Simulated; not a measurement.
# S on Ta(100): change of the work function, part 2 of 5

How does S on the bridge site change the work function of Ta(100) as the layer fills?

Plane-wave DFT, PBE, built-in PAW.

So far, work function, upper face (eV): step 2 (the clean slab) 3.77.

### Step 3. The covered slab, k-mesh 5×5×1, coverage 0.25 ML

System of this step: Ta20S (S/Ta(100)). The cell holds 21 atoms: 20 Ta and 1 S. Cell: a = 6.620 Å, b = 6.620 Å, c = 26.821 Å, α = 90.0°, β = 90.0°, γ = 90.0°. Vacuum lies along c.

The clean slab as it ended is repeated in the plane and the adsorbate is set on one face; the cell's size fixes the coverage, and the k-mesh shrinks with it to keep the sampling density about even. Adsorbate and upper layers relax, since the dipole depends on the height.

Contents of input.yaml:

```yaml
crystal:
  lattice:
    - [6.62, 0.0, 0.0]
    - [0.0, 6.62, 0.0]
    - [0.0, 0.0, 26.8213948339]
  atoms:
    - { symbol: Ta, position: [0.0, 0.0, 0.3355530186] }
    - { symbol: Ta, position: [0.25, 0.25, 0.3972574904] }
    - { symbol: Ta, position: [0.0, 0.0, 0.4594529712] }
    - { symbol: Ta, position: [0.25, 0.25, 0.5224351553] }
    - { symbol: Ta, position: [0.0, 0.0, 0.576228501] }
    - { symbol: Ta, position: [0.0, 0.5, 0.3355530186] }
    - { symbol: Ta, position: [0.25, 0.75, 0.3972574904] }
    - { symbol: Ta, position: [0.0, 0.5, 0.4594529712] }
    - { symbol: Ta, position: [0.25, 0.75, 0.5224351553] }
    - { symbol: Ta, position: [0.0, 0.5, 0.576228501] }
    - { symbol: Ta, position: [0.5, 0.0, 0.3355530186] }
    - { symbol: Ta, position: [0.75, 0.25, 0.3972574904] }
    - { symbol: Ta, position: [0.5, 0.0, 0.4594529712] }
    - { symbol: Ta, position: [0.75, 0.25, 0.5224351553] }
    - { symbol: Ta, position: [0.5, 0.0, 0.576228501] }
    - { symbol: Ta, position: [0.5, 0.5, 0.3355530186] }
    - { symbol: Ta, position: [0.75, 0.75, 0.3972574904] }
    - { symbol: Ta, position: [0.5, 0.5, 0.4594529712] }
    - { symbol: Ta, position: [0.75, 0.75, 0.5224351553] }
    - { symbol: Ta, position: [0.5, 0.5, 0.576228501] }
    - { symbol: S, position: [0.25, 0.0, 0.6644469814] }
kpoints:
  mp_grid: { grid: [5, 5, 1] }
hamiltonian:
  xc: pbe
scf:
  occupations: { method: fermi_dirac, width: 0.1 }
  convergence: { dr2_threshold: 1.0e-08 }
efield:
  axis: 3
  dipole_correction: true
  ramp_position: 0.97
  ramp_width: 0.06
relax:
  f_tol: 0.02
  max_steps: 60
  constraints: [{ sites: [0, 1, 5, 6, 10, 11, 15, 16] }]
output:
  bader: true
  dos: { projected: true, e_range: [-8, 4] }
  write_potential: true
  write_density: true
  volumetric_format: npy
  elf: true
```

On the command line:

```bash
dft run input.yaml --threads 4 --pin off --max-ram 12288MiB --backend cpu --events-out ev --progress --plain --runs-dir out
```

Numbers of over 12 decimals in the logs are rounded to 6 here.

Output:

```text
[...]
Crystal: 21 atoms, lattice volume = 1175.432 Å³
Basis set: ecut = 420 eV, 22897 PW (Γ), exchange–correlation on 90×90×360 points (8 copies of the dense FFT grid, shifted against one another)
Bands: 160, of which v1, the nominal top of the filled ones, is band 133 counted from 1 (132 counted from 0)
Symmetry: 4 space group operations
[...]
k-points: 9 of 25
[...]
SCF iter   1: F=—  HF=-199534.646643 eV  |F-HF|=—  |Δ(HF+E_count)|=         —  Δρ=7.45e-3  dr2=9.10e0  ethr=1.77e-3  p=-0.378 e·Å  D=-5.81e-2 V/Å  ΔV_dip=1.56 eV  dr2_dipole=3.76e-1  V_vac-E_F(+/−)=5.62/4.06 eV  ⟨swp⟩=12.6  Hψ=7545  notcnv=0
[...]
SCF iter  10: F=-199534.263271 eV  HF=-199534.263271 eV  |F-HF|=1.13e-8  |Δ(HF+E_count)|=   4.99e-8  Δρ=4.01e-7  dr2=3.04e-9  ethr=3.76e-12  p=-0.347 e·Å  D=-5.34e-2 V/Å  ΔV_dip=1.43 eV  dr2_dipole=8.62e-11  V_vac-E_F(+/−)=5.42/3.99 eV  ⟨swp⟩=13.0  Hψ=11357  notcnv=0
SCF 1 converged in 10 iterations: F = -199534.263271 eV  dr2 = 3.04e-9
[...]
relax step   1: F+E_penalty+E_count = -199534.26327073 eV  Δ(F+E_penalty+E_count) = +0.000e0 eV  max|allowed force component| = 3.073e0 eV/Å  Δτ_max = 0.0000 Å  (10 SCF iters, accepted)
[...]
SCF iter   9: F=-199535.560545 eV  HF=-199535.560545 eV  |F-HF|=1.46e-8  |Δ(HF+E_count)|=   7.51e-8  Δρ=4.86e-7  dr2=5.57e-9  ethr=3.76e-12  p=-0.195 e·Å  D=-3.01e-2 V/Å  ΔV_dip=0.81 eV  dr2_dipole=6.06e-13  V_vac-E_F(+/−)=4.79/3.98 eV  ⟨swp⟩=10.4  Hψ=11834  notcnv=0
SCF 2 converged in 9 iterations: F = -199535.560545 eV  dr2 = 5.57e-9
relax step   2: F+E_penalty+E_count = -199535.56054487 eV  Δ(F+E_penalty+E_count) = -1.297e0 eV  max|allowed force component| = 1.708e0 eV/Å  Δτ_max = 0.1945 Å  (9 SCF iters, accepted)
[...]
SCF iter   9: F=-199535.520006 eV  HF=-199535.520006 eV  |F-HF|=2.11e-8  |Δ(HF+E_count)|=   5.57e-8  Δρ=5.06e-7  dr2=4.94e-9  ethr=3.76e-12  p=-0.073 e·Å  D=-1.13e-2 V/Å  ΔV_dip=0.30 eV  dr2_dipole=3.24e-10  V_vac-E_F(+/−)=4.28/3.98 eV  ⟨swp⟩=13.0  Hψ=11505  notcnv=0
SCF 3 converged in 9 iterations: F = -199535.520006 eV  dr2 = 4.94e-9
relax step   3: F+E_penalty+E_count = -199535.52000627 eV  Δ(F+E_penalty+E_count) = +4.054e-2 eV  max|allowed force component| = 2.834e0 eV/Å  Δτ_max = 0.1978 Å  (9 SCF iters, rejected (line search))
[...]
relax step   4: F+E_penalty+E_count = -199535.76623620 eV  Δ(F+E_penalty+E_count) = -2.057e-1 eV  max|allowed force component| = 1.349e-1 eV/Å  Δτ_max = 0.0985 Å  (9 SCF iters, accepted)
[...]
relax step   5: F+E_penalty+E_count = -199535.77016642 eV  Δ(F+E_penalty+E_count) = -3.930e-3 eV  max|allowed force component| = 1.437e-1 eV/Å  Δτ_max = 0.0331 Å  (8 SCF iters, accepted)
SCF iter   1: F=—  HF=-199535.776789 eV  |F-HF|=—  |Δ(HF+E_count)|=         —  Δρ=7.30e-4  dr2=2.04e-2  ethr=4.63e-5  p=-0.139 e·Å  D=-2.13e-2 V/Å  ΔV_dip=0.57 eV  dr2_dipole=2.78e-4  V_vac-E_F(+/−)=4.55/3.98 eV  ⟨swp⟩=2.1  Hψ=2419  notcnv=0
[...]
SCF iter   7: F=-199535.774778 eV  HF=-199535.774778 eV  |F-HF|=9.46e-9  |Δ(HF+E_count)|=   8.54e-8  Δρ=5.50e-7  dr2=8.73e-9  ethr=3.76e-12  p=-0.135 e·Å  D=-2.08e-2 V/Å  ΔV_dip=0.56 eV  dr2_dipole=1.30e-9  V_vac-E_F(+/−)=4.54/3.98 eV  ⟨swp⟩=11.4  Hψ=11968  notcnv=0
SCF 6 converged in 7 iterations: F = -199535.774778 eV  dr2 = 8.73e-9
relax step   6: F+E_penalty+E_count = -199535.77477756 eV  Δ(F+E_penalty+E_count) = -4.611e-3 eV  max|allowed force component| = 1.072e-2 eV/Å  Δτ_max = 0.0142 Å  (7 SCF iters, accepted)
NSCF: frozen V_eff on 9 k-points
[...]
SCF converged after 7 iterations
Free energy (F): -199535.774778 eV
[...]
Internal energy: -199535.123855 eV  (E = F + TS)
E sigma→0 (E₀):  -199535.449316 eV
Entropy (-TS):   -0.650922 eV (-30.996 meV/atom)
Fermi energy:    3.163471 eV
Dipole field:    D = -0.020815 V/Å  (p = -0.135210 e·Å, saw-weighted, corrected)
Work function:   Φ+ = 4.5382 eV   Φ− = 3.9799 eV
[...]
--- Forces (eV/Å), atoms counted from 1 ---
  atom   1  Ta    -0.00833914     0.00000000     1.30314411
  atom   2  Ta    -0.00000000    -0.02644073    -1.30368674
  atom   3  Ta    -0.00342249     0.00000000    -0.00238676
  atom   4  Ta    -0.00000000     0.00742039     0.00166735
  atom   5  Ta    -0.00626550     0.00000000     0.00023810
  atom   6  Ta     0.02750360     0.00000000     1.33973542
  atom   7  Ta    -0.00000000     0.02644073    -1.30368674
  atom   8  Ta    -0.00706030     0.00000000     0.00046813
  atom   9  Ta     0.00000000    -0.00742039     0.00166735
  atom  10  Ta     0.01072429     0.00000000     0.00134144
  atom  11  Ta     0.00833914     0.00000000     1.30314411
  atom  12  Ta    -0.00000000    -0.01355560    -1.34121355
  atom  13  Ta     0.00342249     0.00000000    -0.00238676
  atom  14  Ta     0.00000000     0.00418015     0.00127636
  atom  15  Ta     0.00626550     0.00000000     0.00023810
  atom  16  Ta    -0.02750360     0.00000000     1.33973542
  atom  17  Ta    -0.00000000     0.01355560    -1.34121355
  atom  18  Ta     0.00706030     0.00000000     0.00046813
  atom  19  Ta    -0.00000000    -0.00418015     0.00127636
  atom  20  Ta    -0.01072429     0.00000000     0.00134144
  atom  21  S     -0.00000000     0.00000000    -0.00122864
  max |Σ_I F_I| component: 6.09e-5 eV/Å
--- Band table (eV; the first three rows and the last of 9) ---
  k-point 0: bands = [... 129 lower, 3.0762, 3.1895, 3.3415, 3.6401, 3.6477, 3.6643, 3.7031, 3.8570, ... 23 higher]
  k-point 1: bands = [... 129 lower, 3.0339, 3.1087, 3.3776, 3.3826, 3.4070, 3.4581, 3.5467, 3.6804, ... 23 higher]
  k-point 2: bands = [... 129 lower, 2.8815, 2.9601, 3.0570, 3.0998, 3.2804, 3.2823, 3.3980, 3.5155, ... 23 higher]
  k-point 8: bands = [... 129 lower, 2.4194, 2.4305, 2.4841, 2.5363, 2.6391, 2.7371, 3.0206, 3.5421, ... 23 higher]
--- Relaxed structure (6 steps of the walk, 5 accepted, 0 SCFs on fresh bases) ---
  F+E_penalty+E_count = -199535.77477756 eV   max|allowed force component| = 1.072e-2 eV/Å
  atoms:
    - { symbol: Ta, position: [0.0, 0.0, 0.335553] }
    - { symbol: Ta, position: [0.25, 0.25, 0.397257] }
    - { symbol: Ta, position: [-0.00233649, 0.0, 0.459067] }
    - { symbol: Ta, position: [0.25, 0.246485, 0.520772] }
    - { symbol: Ta, position: [0.018073, 0.0, 0.584505] }
    - { symbol: Ta, position: [0.0, 0.5, 0.335553] }
    - { symbol: Ta, position: [0.25, 0.750000, 0.397257] }
    - { symbol: Ta, position: [-0.00260139, 0.5, 0.459606] }
    - { symbol: Ta, position: [0.25, 0.753515, 0.520772] }
    - { symbol: Ta, position: [0.00677894, 0.5, 0.573899] }
    - { symbol: Ta, position: [0.5, 0.0, 0.335553] }
    - { symbol: Ta, position: [0.750000, 0.25, 0.397257] }
    - { symbol: Ta, position: [0.502336, 0.0, 0.459067] }
    - { symbol: Ta, position: [0.750000, 0.247343, 0.524018] }
    - { symbol: Ta, position: [0.481927, 0.0, 0.584505] }
    - { symbol: Ta, position: [0.5, 0.5, 0.335553] }
    - { symbol: Ta, position: [0.750000, 0.750000, 0.397257] }
    - { symbol: Ta, position: [0.502601, 0.5, 0.459606] }
    - { symbol: Ta, position: [0.750000, 0.752657, 0.524018] }
    - { symbol: Ta, position: [0.493221, 0.5, 0.573899] }
    - { symbol: S, position: [0.25, 0.0, 0.653603] }
--- Bader charges: 21 sites ---
  site symbol  charge [e]  shift [e]
     0     Ta     -0.1258     0.0000
     1     Ta      0.0646     0.0000
     2     Ta      0.0991     0.0000
     3     Ta      0.0774     0.0000
     4     Ta      0.3895     0.0009
     5     Ta     -0.1274     0.0000
     6     Ta      0.0646     0.0000
     7     Ta      0.1614     0.0000
     8     Ta      0.0774     0.0000
     9     Ta     -0.0894     0.0000
    10     Ta     -0.1258     0.0000
    11     Ta      0.0529     0.0000
    12     Ta      0.0991     0.0000
    13     Ta     -0.0094     0.0000
    14     Ta      0.3895     0.0009
    15     Ta     -0.1274     0.0000
    16     Ta      0.0529     0.0000
    17     Ta      0.1614     0.0000
    18     Ta     -0.0093     0.0000
    19     Ta     -0.0894     0.0000
    20      S     -0.9859     0.0019
  estimated error of the sums over rays = 8.1e-4 e
```

Wall time 7.6 min (4 threads of Arm Neoverse V1, shared host); peak memory 4.3 GiB.

Relaxation path:

```tsv
step	energy less that of the first step (eV)	largest force component (eV/Å)
1	0.0000	3.0731
2	-1.2973	1.7081
3	-1.2567	2.8342
4	-1.5030	0.1349
5	-1.5069	0.1437
6	-1.5115	0.0107
```

Relaxation step 3 was tried and not accepted.

The run keeps the 4 symmetry operations that it works with, so distortions that break them were not tested.

The atoms that moved most (Å):

```tsv
atom	dx	dy	dz	length
S21	0.000	0.000	-0.291	0.291
Ta15	-0.120	0.000	0.222	0.252
Ta5	0.120	0.000	0.222	0.252
Ta20	-0.045	0.000	-0.062	0.077
Ta10	0.045	0.000	-0.062	0.077
Ta9	0.000	0.023	-0.045	0.050
Ta4	0.000	-0.023	-0.045	0.050
Ta19	0.000	0.018	0.042	0.046
```

Final coordinates:

```cif
data_structure
_symmetry_space_group_name_H-M 'P 1'
_symmetry_Int_Tables_number 1
_cell_length_a 6.6200
_cell_length_b 6.6200
_cell_length_c 26.8214
_cell_angle_alpha 90.000
_cell_angle_beta 90.000
_cell_angle_gamma 90.000
_cell_volume 1175.43
loop_
_atom_site_label
_atom_site_type_symbol
_atom_site_fract_x
_atom_site_fract_y
_atom_site_fract_z
_atom_site_occupancy
Ta1 Ta 0.00000 0.00000 0.33555 1
Ta2 Ta 0.25000 0.25000 0.39726 1
Ta3 Ta 0.99766 0.00000 0.45907 1
Ta4 Ta 0.25000 0.24648 0.52077 1
Ta5 Ta 0.01807 0.00000 0.58451 1
Ta6 Ta 0.00000 0.50000 0.33555 1
Ta7 Ta 0.25000 0.75000 0.39726 1
Ta8 Ta 0.99740 0.50000 0.45961 1
Ta9 Ta 0.25000 0.75352 0.52077 1
Ta10 Ta 0.00678 0.50000 0.57390 1
Ta11 Ta 0.50000 0.00000 0.33555 1
Ta12 Ta 0.75000 0.25000 0.39726 1
Ta13 Ta 0.50234 0.00000 0.45907 1
Ta14 Ta 0.75000 0.24734 0.52402 1
Ta15 Ta 0.48193 0.00000 0.58451 1
Ta16 Ta 0.50000 0.50000 0.33555 1
Ta17 Ta 0.75000 0.75000 0.39726 1
Ta18 Ta 0.50260 0.50000 0.45961 1
Ta19 Ta 0.75000 0.75266 0.52402 1
Ta20 Ta 0.49322 0.50000 0.57390 1
S21 S 0.25000 0.00000 0.65360 1
```

Numbers from this step:

```yaml
energy_at_zero_smearing: -199535.4493 eV
work_function_upper_face: 4.538 eV
work_function_lower_face: 3.980 eV
dipole_along_the_normal: -0.1352 e·Å
step_between_the_vacuum_levels: 0.5583 eV
```

Running mean over 1.655 Å of the planar mean; the ramp of the sawtooth is left out. Table of electron's electrostatic potential energy less the Fermi level by z:

```tsv
z (Å)	electron's electrostatic potential energy less the Fermi level (eV)
3.5	3.98
4.0	3.98
4.5	3.97
5.0	3.96
5.5	3.94
6.0	3.86
6.5	3.63
7.0	3.00
7.5	1.24
8.0	-2.60
8.5	-7.25
9.0	-9.76
9.5	-10.3
10.0	-10.2
10.5	-10.1
11.0	-10.0
11.5	-10.0
12.0	-10.0
12.5	-9.93
13.0	-9.75
13.5	-9.83
14.0	-10.4
14.5	-11.1
15.0	-11.1
15.5	-10.1
16.0	-7.41
16.5	-3.38
17.0	-0.0981
17.5	1.49
18.0	2.53
18.5	3.52
19.0	4.23
19.5	4.47
20.0	4.52
20.5	4.54
21.0	4.54
21.5	4.54
22.0	4.54
22.5	4.54
23.0	4.54
23.5	4.54
```

The density of states has structure finer than the step of the table below, so its rows give means over 0.25 eV, whole bins alone (the curve runs from -8 to 1.98 eV). Peaks (eV: height): -2.050: 48.0, -1.500: 35.7, -1.410: 42.5, -1.200: 59.4, -0.990: 42.7, 0.420: 39.4, 0.660: 37.6.

Table of density of states by energy, zero at the Fermi level; means over each step:

```tsv
energy (eV)	density of states (states/eV a cell)
-7.75	0
-7.50	0.0680
-7.25	1.21
-7.00	1.20
-6.75	1.55
-6.50	2.17
-6.25	0.965
-6.00	0.914
-5.75	4.85
-5.50	2.06
-5.25	6.56
-5.00	1.68
-4.75	7.97
-4.50	4.60
-4.25	12.6
-4.00	13.1
-3.75	19.1
-3.50	17.2
-3.25	19.6
-3.00	22.3
-2.75	21.7
-2.50	13.7
-2.25	18.3
-2.00	18.7
-1.75	16.9
-1.50	28.5
-1.25	38.1
-1.00	31.3
-0.75	25.3
-0.50	27.2
-0.25	26.3
0.00	17.8
0.25	17.9
0.50	27.8
0.75	23.9
1.00	22.7
1.25	17.4
1.50	17.0
1.75	21.6
```

Projected DOS per atom over height of the atomic layer and energy from the Fermi level. Layers: Ta4 Ta4 Ta4 Ta4 Ta4 S from below.

Values in states/eV, 22 rows by 6 columns, each cell a mean:
```
1.59 0.58 0.86 0.50 1.33 0.26
1.13 0.40 0.51 0.46 1.49 0.45
1.70 0.65 0.61 0.55 1.95 0.31
2.68 0.89 0.68 0.63 1.21 0.11
1.16 0.81 0.72 0.82 1.00 0.20
1.60 1.04 1.30 1.14 1.39 0.39
1.72 1.25 1.65 1.44 1.61 0.52
1.53 1.58 1.61 1.74 1.42 0.36
1.04 1.02 0.53 0.81 0.61 0.45
0.65 0.90 0.65 0.97 0.87 1.21
0.89 1.08 0.91 0.95 0.98 0.84
0.94 1.00 0.93 0.86 0.75 2.08
0.57 0.80 0.88 0.81 0.78 1.98
0.41 0.51 0.68 0.55 0.62 1.88
0.22 0.36 0.33 0.35 0.27 0.32
0.13 0.19 0.15 0.19 0.14 0.10
0.13 0.19 0.17 0.19 0.13 0.07
0.09 0.12 0.09 0.12 0.08 0.04
0.04 0.10 0.13 0.09 0.04 0.01
0.04 0.09 0.11 0.08 0.03 0.01
0.02 0.05 0.06 0.05 0.02 0.01
0.00 0.00 0.00 0.00 0.00 0.00
```
Columns: height of the atomic layer (Å) from 9 to 17.5 (not evenly spaced); rows upwards: energy from the Fermi level (eV) from -7.96 to 1.95.

Valence density in the ca plane at fractional y = 0.000, with atoms of Ta and S within 0.2 Å of it. It is the smooth field of the valence electrons, not physical close to the nuclei.

Ten even steps from '0' (0.0 e/Å³) to '9' (4.3 e/Å³), each cell a mean:
```
99941000389951000169961000000000000000000000
46420000146520000024420000000000000000000000
11100000011100000000000000000000000000000000
00000000000000000000000000000000000000000000
00000000000000000000000000000000000000000000
00000000000000000000000000000000000000000000
23210000123310000011110000000000000000000000
79730000279841000147740000000000000000000000
98951000398961000279982000000000000000000000
99941000389951000279982000000000000000000000
46420000136520000147841111000000000000000000
11100000011100000012211222100000000000000000
00000000000000000000001211210000000000000000
00000000000000000000001210210000000000000000
00000000000000000001111222210000000000000000
23210000023210000125531111100000000000000000
79730000269831000169972000000000000000000000
98951000398961000289882000000000000000000000
```
Columns run along c (16.0 Å, from fractional 0.32 to 0.92 of the cell), rows up along a (6.6 Å). Atoms in or near the plane, at fractional coordinates: Ta at (0.34, 0.00), Ta at (0.46, 0.00), Ta at (0.58, 0.02), Ta at (0.34, 0.50), Ta at (0.46, 0.50), Ta at (0.58, 0.48), S at (0.65, 0.25).

Electrostatic potential energy in the ca plane at fractional y = 0.000, with atoms of Ta and S within 0.2 Å of it. With pseudopotentials it is smooth inside the atoms' cores, unlike the true potential.

Values in eV, 10 rows by 16 columns, each cell a mean:
```
-50 -13   1 -41 -31   4 -17 -40  -3   7   8   8   8   8   8   7
 -8   2   4  -5  -3   5   2  -3   4   7   7   8   8   8   8   7
  3   5   5   4   4   5   5   4   5   7   7   8   8   8   8   7
-18  -2   4 -14  -9   5  -2 -11   2   7   7   8   8   8   8   7
-60 -16   0 -49 -37   3 -23 -51  -5   7   8   8   8   8   8   7
-50 -13   1 -39 -29   3 -25 -53  -6   4   7   8   8   8   8   7
 -8   2   4  -4  -2   5  -3 -13 -14 -20   6   8   8   8   8   7
  3   5   5   4   4   4   4   0 -21 -27   4   8   8   8   8   7
-18  -2   4 -12  -8   4  -9 -24 -10 -11   7   8   8   8   8   7
-60 -16   0 -48 -36   3 -29 -58  -7   6   8   8   8   8   8   7
```
Columns run along c (16.0 Å, from fractional 0.32 to 0.92 of the cell; values clipped at the 3rd and 97th percentile), rows up along a (6.6 Å). Atoms in or near the plane, at fractional coordinates: Ta at (0.34, 0.00), Ta at (0.46, 0.00), Ta at (0.58, 0.02), Ta at (0.34, 0.50), Ta at (0.46, 0.50), Ta at (0.58, 0.48), S at (0.65, 0.25).

ELF in the ca plane at fractional y = 0.000, with atoms of Ta and S within 0.2 Å of it. It is the smooth field of the valence electrons, not physical close to the nuclei.

Values, 10 rows by 16 columns, each cell a mean:
```
0.58 0.41 0.34 0.53 0.48 0.39 0.40 0.61 0.14 0.11 0.05 0.01 0.00 0.00 0.00 0.00
0.30 0.43 0.47 0.29 0.31 0.49 0.42 0.25 0.08 0.02 0.00 0.00 0.00 0.00 0.00 0.00
0.37 0.53 0.46 0.41 0.43 0.46 0.63 0.43 0.14 0.02 0.00 0.00 0.00 0.00 0.00 0.00
0.41 0.39 0.45 0.35 0.33 0.49 0.34 0.31 0.07 0.03 0.01 0.00 0.00 0.00 0.00 0.00
0.47 0.43 0.30 0.48 0.47 0.35 0.45 0.56 0.19 0.21 0.10 0.01 0.00 0.00 0.00 0.00
0.58 0.40 0.35 0.53 0.47 0.42 0.43 0.51 0.45 0.71 0.40 0.06 0.00 0.00 0.00 0.00
0.30 0.43 0.47 0.28 0.31 0.48 0.39 0.33 0.69 0.77 0.68 0.14 0.01 0.00 0.00 0.00
0.37 0.54 0.46 0.42 0.44 0.41 0.53 0.33 0.61 0.50 0.76 0.17 0.01 0.00 0.00 0.00
0.41 0.39 0.45 0.34 0.32 0.50 0.37 0.45 0.66 0.83 0.62 0.12 0.01 0.00 0.00 0.00
0.47 0.43 0.31 0.50 0.47 0.37 0.46 0.42 0.37 0.58 0.30 0.04 0.00 0.00 0.00 0.00
```
Columns run along c (16.0 Å, from fractional 0.32 to 0.92 of the cell), rows up along a (6.6 Å). Atoms in or near the plane, at fractional coordinates: Ta at (0.34, 0.00), Ta at (0.46, 0.00), Ta at (0.58, 0.02), Ta at (0.34, 0.50), Ta at (0.46, 0.50), Ta at (0.58, 0.48), S at (0.65, 0.25).

The relaxation took 6 steps and lowered the energy by 1.5 eV; the largest force on the free atoms ends at 0.011 eV/Å.

By hand: a sheet of dipoles makes a step −p/(ε₀A) in the electron's potential. With e/ε₀ = 180.95 V·Å, p = -0.1352 e·Å and A = 43.82 Å², that is −180.95 × (-0.1352) / 43.82 = +0.558 eV, and the two vacuum levels of the run differ by +0.558 eV.

The covered face has 4.54 eV, +0.77 eV against the clean one; the bare back face has moved by +0.02 eV, a measure of how thin the slab is.

(Part 2 of 5 ends here.)

[Logs are printed without paths, hosts, clocks, repeated set-up lines and the standing remarks that a program may print on its own settings, such as how far it seeks lower states.]

[Hosts, paths, dates, database ids (printed as entryN), source tags and the programs' standing remarks are cut or masked in the printed files.]

[Maps of the electrostatic potential energy from the program leave out the sawtooth potential of an applied field or a dipole correction, so their vacuum need not be flat; planar profiles and work functions include it.]
